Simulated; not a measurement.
**Scatterers in a Se chain started as a zigzag**

Wanted: T(E), conductance and thermopower of the chain with each of a few defects.

Calculated with an electronic-structure code; DFT LDA, plane waves, PAW; relaxation of a chain's period, in the first sound run; inputs show where later runs differ.

This is a report of a sequence of runs, with most program output left out.

## 1. The starting structure

The cell holds 2 atoms: 2 Se. Cell: a = 9.000 Å, b = 7.500 Å, c = 4.026 Å, α = 90.0°, β = 90.0°, γ = 90.0°. Vacuum lies along a and b. The structure's axis is c.

## 2. The relaxed wire

Band widths follow the bond lengths, so the chain is relaxed first. The atoms and the third cell vector are free; the box across stays fixed as vacuum. Moments are seeded so that a magnetic state can form if it lies lower. A Fermi-Dirac smearing is set since the result may be a metal. The pressure printed is a third of the stress's trace over the whole box, vacuum included; only the stress along the axis is relaxed.

input.yaml reads:

```yaml
crystal:
  lattice:
    - [9.0, 0.0, 0.0]
    - [0.0, 7.5, 0.0]
    - [0.0, 0.0, 4.0262410234]
  atoms:
    - { symbol: Se, position: [0.440533602, 0.5, 0.0], spin: 0.3 }
    - { symbol: Se, position: [0.559466398, 0.5, 0.5], spin: 0.3 }
magnetization:
  spin_polarized: true
kpoints:
  mp_grid: { grid: [1, 1, 20] }
scf:
  occupations: { method: fermi_dirac, width: 0.05 }
hamiltonian:
  xc: lda
relax:
  cell: { fix: [a, b, alpha, beta, gamma] }
  max_steps: 60
```

Started as:

```
dft run input.yaml --threads 4 --pin off --max-ram 8192MiB --backend cpu --events-out ev --progress --plain --runs-dir out
```

Elapsed: 12 s, on 4 threads of AMD EPYC 7B13 (Zen 3), shared host; peak memory 0.62 GiB; 43 s of CPU time.

The steps of the relaxation:

```
step  energy less that of the first step (eV)  largest force component (eV/Å)  pressure (GPa)  volume (Å³)
   1                                   0.0000                          1.3071            0.84       271.77
   2                                  -0.0596                          0.2195           -0.06       269.51
   3                                  -0.0659                          0.1258            0.06       270.85
   4                                   0.0646                          1.1782            0.39       284.14
   5                                  -0.0692                          0.2474            0.02       277.18
   6                                  -0.0724                          0.0885            0.05       273.39
   7                                  -0.0741                          0.0075            0.03       274.88
  8*                                  -0.0742                          0.0076            0.03       274.88
```

Relaxation steps marked * repeat the geometry before them on a plane-wave basis chosen anew for their cell, so energy and pressure can jump there. Relaxation step 4 was tried and not accepted.

The run keeps the 8 symmetry operations that it works with, so distortions that break them were not tested.

```
cell as run  before  after  change
      c (Å)   4.026  4.072  +1.1 %
```

The atoms that moved most (Å, along periodic axes as changes of fractional coordinates times the final cell, across vacuum about the mean position):

```
atom      dx     dy     dz  length
 Se1  -0.047  0.000  0.000   0.047
 Se2   0.047  0.000  0.000   0.047
```

Final coordinates:

```
Se
1.0
     9.00000    0.00000    0.00000
     0.00000    7.50000    0.00000
     0.00000    0.00000    4.07231
Se
2
Cartesian
  3.9177 3.7500 0.0000
  5.0823 3.7500 2.0362
```

Numbers from this step:

```yaml
energy_at_zero_smearing: -10765.4144 eV
cell_length_along_the_wire: 4.072 Å
```

The cell's length comes to 4.072 Å with no moment.

## 3. The wire at its relaxed period

This step: DFT LDA, plane waves, PAW; channels and complex bands of a perfect chain.

At the relaxed period the Bloch states of the perfect chain are found at each energy: those that move forward count the open channels, and those that decay describe how a disturbance dies away inside the wire itself. An energy step of 0.035 eV is under the 0.039 eV that the program asks for its thermal average at 300 K.

input.yaml, the sections that differ from step 2:

```yaml
crystal:
  lattice:
    - [9.0, 0.0, 0.0]
    - [0.0, 7.5, 0.0]
    - [0.0, 0.0, 4.0723116973]
  atoms:
    - { symbol: Se, position: [0.435294992, 0.5, 0.0] }
    - { symbol: Se, position: [0.564705008, 0.5, 0.5] }
output:
  transmission:
    e_range: [-2, 2]
    de: 0.035
    kmesh: [1, 1]
    reduced_basis: true
    leads: [[0, 0]]
# kpoints, scf, hamiltonian: as in step 2
# magnetization: removed
# relax: removed
```

The job ended after 14 s (4 threads; peak memory 0.66 GiB; 47 s of CPU time).

This step gave:

| Quantity | Value |
| --- | --- |
| channels at the energy nearest the Fermi level, one spin | 2 |
| conductance of the lead as this run defines it | 2.000 G₀ |
| band gap | 0 eV |

Table of open channels of the lead, one spin by energy, zero at the Fermi level:

energy (eV), open channels of the lead, one spin and a bar from the least value:
```
   -2.000       2.00 ###############
   -1.895       2.00 ###############
   -1.790       2.00 ###############
   -1.685       3.00 ##############################
   -1.615       3.00 ##############################
   -1.510       3.00 ##############################
   -1.405       3.00 ##############################
   -1.300       2.00 ###############
   -1.195       2.00 ###############
   -1.090       2.00 ###############
   -0.985       2.00 ###############
   -0.915       2.00 ###############
   -0.810       2.00 ###############
   -0.705       2.00 ###############
   -0.600       2.00 ###############
   -0.495       2.00 ###############
   -0.390       2.00 ###############
   -0.285       2.00 ###############
   -0.215       2.00 ###############
   -0.110       2.00 ###############
   -0.005       2.00 ###############
    0.100       2.00 ###############
    0.205       2.00 ###############
    0.310       2.00 ###############
    0.415       2.00 ###############
    0.485       2.00 ###############
    0.590       2.00 ###############
    0.695       1.00 
    0.800       1.00 
    0.905       1.00 
    1.010       1.00 
    1.115       1.00 
    1.185       1.00 
    1.290       1.00 
    1.395       1.00 
    1.500       1.00 
    1.605       1.00 
    1.710       1.00 
    1.815       1.00 
    1.885       1.00
```

The slowest values at each energy, most degenerate partners merged, listed up to 1.5 1/Å. Im kz of the slowest decaying states against energy, zero at the Fermi level:

```
energy (eV)  decay 1 (Å⁻¹)  decay 2 (Å⁻¹)  decay 3 (Å⁻¹)  decay 4 (Å⁻¹)
    -2.0000          0.122          0.990           1.33           1.33
    -1.7550          0.048          0.955           1.30           1.30
    -1.5100          0.917           1.27           1.28           1.39
    -1.2650         0.0780          0.876           1.25           1.25
    -0.9850          0.220          0.826           1.21           1.22
    -0.7400          0.293          0.777           1.18           1.20
    -0.4950          0.356          0.721           1.15           1.17
    -0.2500          0.425          0.648           1.12           1.14
    -0.0050          0.531           1.09           1.11           1.25
     0.2400          0.521           1.06           1.08           1.22
     0.4850          0.508           1.02           1.05           1.19
     0.7650          0.161          0.489          0.979           1.01
     1.0100          0.265          0.470          0.939          0.982
     1.2550          0.339          0.447          0.894          0.948
     1.5000          0.405          0.420          0.843          0.913
     1.7450          0.387          0.471          0.782          0.877
```

By hand: the program gives 2.2957 × 10^14 S/m² over the cell's cross-section of 67.50 Å² = 6.750 × 10^-19 m², so one cell conducts 1.550 × 10^-4 S. Divided by G0 = 2e²/h = 7.748 × 10^-5 S this is 2.00 G0, a resistance of 6.45 kΩ.

At the computed energy nearest the Fermi level there are 2 channels a spin, and the thermal average gives 2.00 G₀.

## 4. Relaxation of the scattering region, 16 atoms, spin collinear, defect one Se replaced by V

This step: DFT LDA, plane waves, PAW; relaxation of a junction in a chain, ends held.

System of this step: Se chain started as a zigzag, one Se replaced by V. The cell holds 16 atoms: 15 Se and 1 V. Its edges and angles: a = 9.000 Å, b = 7.500 Å, c = 32.578 Å, α = 90.0°, β = 90.0°, γ = 90.0°. Regions: held atoms, 12 atoms (12 Se); free atoms, 4 atoms (3 Se and 1 V). Vacuum lies along a and b. The structure's axis is c.

4 atoms at the defect are free to relax, while 12 stay where the perfect chain has them, so that the ends still repeat as a lead.

input.yaml reads:

```yaml
crystal:
  lattice:
    - [9.0, 0.0, 0.0]
    - [0.0, 7.5, 0.0]
    - [0.0, 0.0, 32.5784935786]
  atoms:
    - { symbol: Se, position: [0.435294992, 0.5, 0.0] }
    - { symbol: Se, position: [0.564705008, 0.5, 0.0625] }
    - { symbol: Se, position: [0.435294992, 0.5, 0.125] }
    - { symbol: Se, position: [0.564705008, 0.5, 0.1875] }
    - { symbol: Se, position: [0.435294992, 0.5, 0.25] }
    - { symbol: Se, position: [0.564705008, 0.5, 0.3125] }
    - { symbol: Se, position: [0.435294992, 0.5, 0.375] }
    - { symbol: Se, position: [0.564705008, 0.5, 0.4375] }
    - { symbol: V, position: [0.435294992, 0.5, 0.5], spin: 3.0 }
    - { symbol: Se, position: [0.564705008, 0.5, 0.5625] }
    - { symbol: Se, position: [0.435294992, 0.5, 0.625] }
    - { symbol: Se, position: [0.564705008, 0.5, 0.6875] }
    - { symbol: Se, position: [0.435294992, 0.5, 0.75] }
    - { symbol: Se, position: [0.564705008, 0.5, 0.8125] }
    - { symbol: Se, position: [0.435294992, 0.5, 0.875] }
    - { symbol: Se, position: [0.564705008, 0.5, 0.9375] }
magnetization:
  spin_polarized: true
kpoints:
  mp_grid: { grid: [1, 1, 2] }
scf:
  occupations: { method: fermi_dirac, width: 0.05 }
hamiltonian:
  xc: lda
relax:
  constraints: [{ sites: [0, 1, 2, 3, 4, 5, 10, 11, 12, 13, 14, 15] }]
  f_tol: 0.03
  max_steps: 40
```

The job ended after 1.7 min (4 threads; peak memory 5.1 GiB; 6.4 min of CPU time).

Relaxation path:

```
step  energy less that of the first step (eV)  largest force component (eV/Å)
   1                                   0.0000                          0.8811
   2                                  -0.0997                          0.4157
   3                                  -0.1344                          0.1795
   4                                  -0.1373                          0.1309
   5                                  -0.1397                          0.0190
   6                                  -0.1397                          0.0191
```

The atoms that moved most (Å):

```
atom     dx     dy      dz  length
 Se8  0.336  0.000   0.231   0.408
 Se7  0.238  0.000   0.177   0.297
Se10  0.078  0.000  -0.103   0.130
  V9  0.091  0.000  -0.023   0.093
```

Final coordinates:

```xyz
16
Lattice="9.0000 0.0000 0.0000 0.0000 7.5000 0.0000 0.0000 0.0000 32.5785" Properties=species:S:1:pos:R:3
Se    3.9177    3.7500    0.0000
Se    5.0823    3.7500    2.0362
Se    3.9177    3.7500    4.0723
Se    5.0823    3.7500    6.1085
Se    3.9177    3.7500    8.1446
Se    5.0823    3.7500   10.1808
Se    4.1561    3.7500   12.3935
Se    5.4185    3.7500   14.4844
V     4.0082    3.7500   16.2662
Se    5.1603    3.7500   18.2219
Se    3.9177    3.7500   20.3616
Se    5.0823    3.7500   22.3977
Se    3.9177    3.7500   24.4339
Se    5.0823    3.7500   26.4700
Se    3.9177    3.7500   28.5062
Se    5.0823    3.7500   30.5423
```

Numbers from this step:

* energy at zero smearing: -83598.6450 eV
* total moment: 2.955 μB
* absolute moment: 4.103 μB

Site moment by atom:

```
atom  site moment (μB)
 Se1              0.03
 Se2              0.02
 Se3             -0.01
 Se4             -0.01
 Se5              0.02
 Se6              0.05
 Se7              0.04
 Se8             -0.10
  V9              1.93
Se10             -0.09
Se11              0.06
Se12              0.05
Se13              0.03
Se14             -0.01
Se15             -0.01
Se16              0.01
```

The largest force component on a free atom ends at 0.019 eV/Å, under the limit of 0.03. V ends nearest to Se at 2.27 Å and Se at 2.27 Å; its sphere holds +1.93 μB.

## 5. Transmission between the leads, 16 atoms, spin collinear, defect one Se replaced by V

This step: DFT LDA, plane waves, PAW; transmission of a junction in a chain.

The cell is now read as a scatterer between two semi-infinite leads, named by two sites one period apart. The scattering states in its self-consistent potential are matched to the leads' states at each energy. One point across is taken, as for a wire in vacuum.

Changes to input.yaml since step 4:

```diff
@@ -12,6 +12,6 @@
     - { symbol: Se, position: [0.564705008, 0.5, 0.3125] }
-    - { symbol: Se, position: [0.435294992, 0.5, 0.375] }
-    - { symbol: Se, position: [0.564705008, 0.5, 0.4375] }
-    - { symbol: V, position: [0.435294992, 0.5, 0.5], spin: 3.0 }
-    - { symbol: Se, position: [0.564705008, 0.5, 0.5625] }
+    - { symbol: Se, position: [0.4617892736, 0.5, 0.3804193129] }
+    - { symbol: Se, position: [0.60205509, 0.5, 0.4445986723], spin: -0.1 }
+    - { symbol: V, position: [0.4453598468, 0.5, 0.499293482], spin: 1.93 }
+    - { symbol: Se, position: [0.5733644002, 0.5, 0.5593241247], spin: -0.09 }
     - { symbol: Se, position: [0.435294992, 0.5, 0.625] }
@@ -25,3 +25,3 @@
 kpoints:
-  mp_grid: { grid: [1, 1, 2] }
+  mp_grid: { grid: [1, 1, 4] }
 scf:
@@ -30,5 +30,12 @@
   xc: lda
-relax:
-  constraints: [{ sites: [0, 1, 2, 3, 4, 5, 10, 11, 12, 13, 14, 15] }]
-  f_tol: 0.03
-  max_steps: 40
+output:
+  transmission:
+    e_range: [-2, 2]
+    de: 0.035
+    kmesh: [1, 1]
+    reduced_basis: true
+    leads: [[14, 0]]
+  dos: { projected: true, e_range: [-4, 3] }
+  write_potential: true
+  write_density: true
+  volumetric_format: npy
```

Wall time 3.6 min (4 threads); peak memory 5.7 GiB.

This step gave:

```yaml
energy_at_zero_smearing: -83598.6591 eV
total_moment: 2.914 μB
absolute_moment: 4.118 μB
transmission_at_the_energy_nearest_the_fermi_level_spin_up: 1.289
transmission_at_the_energy_nearest_the_fermi_level_spin_down: 0.02361
channels_at_the_energy_nearest_the_fermi_level_spin_up: 2
channels_at_the_energy_nearest_the_fermi_level_spin_down: 2
step_of_the_lead_s_hamiltonian: 50.9 meV
conductance_of_the_junction: 0.6604 G₀
```

The transmission by energy, zero at the Fermi level:

```
energy (eV)  spin up  spin down
      -2.00     1.00      0.894
      -1.90    0.992      0.900
      -1.79    0.929      0.882
      -1.69    0.864      0.783
      -1.58    0.771      0.698
      -1.48   7.1e-4      0.594
      -1.44    0.537      0.516
      -1.37    0.303      0.294
      -1.23   0.0846     0.0840
      -1.12   0.0985     0.0180
      -1.02   0.0956     0.0113
      -0.92   0.0776    0.00927
      -0.81   0.0405    0.00824
      -0.70  0.00653    0.00765
      -0.60    0.127    0.00742
      -0.49    0.542    0.00759
      -0.39    0.888    0.00835
      -0.32     1.03    0.00934
      -0.28    0.811     0.0100
      -0.18     1.13     0.0131
      -0.07     1.23     0.0184
      -0.01     1.29     0.0236
       0.07     1.36     0.0307
       0.17     1.55     0.0457
       0.28     1.88     0.0677
       0.31     1.95     0.0769
       0.38     1.88     0.0982
       0.48     1.66      0.139
       0.59     1.01      0.194
       0.69    0.979      0.267
       0.80    0.972      0.358
       0.91    0.965      0.462
       1.01    0.960      0.573
       1.11    0.956      0.686
       1.22    0.954      0.791
       1.36    0.957      0.915
       1.47    0.963      0.986
       1.57    0.968      0.918
       1.68    0.969     0.0162
       1.78    0.952      0.626
       1.89    0.883      0.820
       1.99    0.696      0.898
```

The open channels of the lead by energy, zero at the Fermi level:

```
energy (eV)  spin up  spin down
     -2.000        2          2
     -1.790        2          2
     -1.615        3          3
     -1.405        3          3
     -1.195        2          2
     -0.985        2          2
     -0.810        2          2
     -0.600        2          2
     -0.390        2          2
     -0.215        2          2
     -0.005        2          2
      0.205        2          2
      0.415        2          2
      0.590        2          2
      0.800        1          1
      1.010        1          1
      1.185        1          1
      1.395        1          1
      1.605        1          1
      1.815        1          1
```

Projected DOS an atom over height of the atomic layer and energy from the Fermi level. Layers: Se Se Se Se Se Se Se Se V Se Se Se Se Se Se Se (hydrogen named only where alone); broadened by a Gaussian of 0.15 eV, since few k-points sample the long cell.

Ten even steps from '0' (0.11 states/eV) to '9' (3.70 states/eV), each cell a mean:
```
0000000040000000
0000000020000000
0000000151000000
1111110030001111
1112221040112221
1111111050111111
0110011070110011
0110012090210011
1001002040200100
0000102020201100
0111323111202111
3222242212122232
3323130213132333
1212020214031212
1121110315011121
1111211414112111
1111113513211111
1211122312221121
2212321202232112
2333311101123323
1111101101111121
0000001100100000
```
Columns: height of the atomic layer (Å) from 0 to 30.5 (not evenly spaced); rows upwards: energy from the Fermi level (eV) from -3.98 to 1.47.

Site moment by atom:

```
atom  site moment (μB)
 Se1              0.03
 Se2              0.02
 Se3             -0.01
 Se4             -0.01
 Se5              0.02
 Se6              0.05
 Se7              0.04
 Se8             -0.10
  V9              1.93
Se10             -0.09
Se11              0.05
Se12              0.05
Se13              0.03
Se14             -0.01
Se15             -0.02
Se16              0.01
```

By hand: the program gives 7.5806 × 10^13 S/m² over the cell's cross-section of 67.50 Å² = 6.750 × 10^-19 m², so one cell conducts 5.117 × 10^-5 S. Divided by G0 = 2e²/h = 7.748 × 10^-5 S this is 0.660 G0, a resistance of 19.5 kΩ.

The conductance is 0.660 G₀, with 2 spin-up and 2 spin-down channels open in the lead. The lead's Hamiltonian steps by 50.9 meV, which the program calls too much for a lead. The largest term of the program's error estimate is 8 %.

[end of part 1 of 2]

[Logs are printed without paths, hosts, clocks, repeated set-up lines and the standing remarks that a program may print on its own settings, such as how far it seeks lower states.]

[Hosts, paths, dates, database ids (printed as entryN), source tags and the programs' standing remarks are cut or masked in the printed files.]
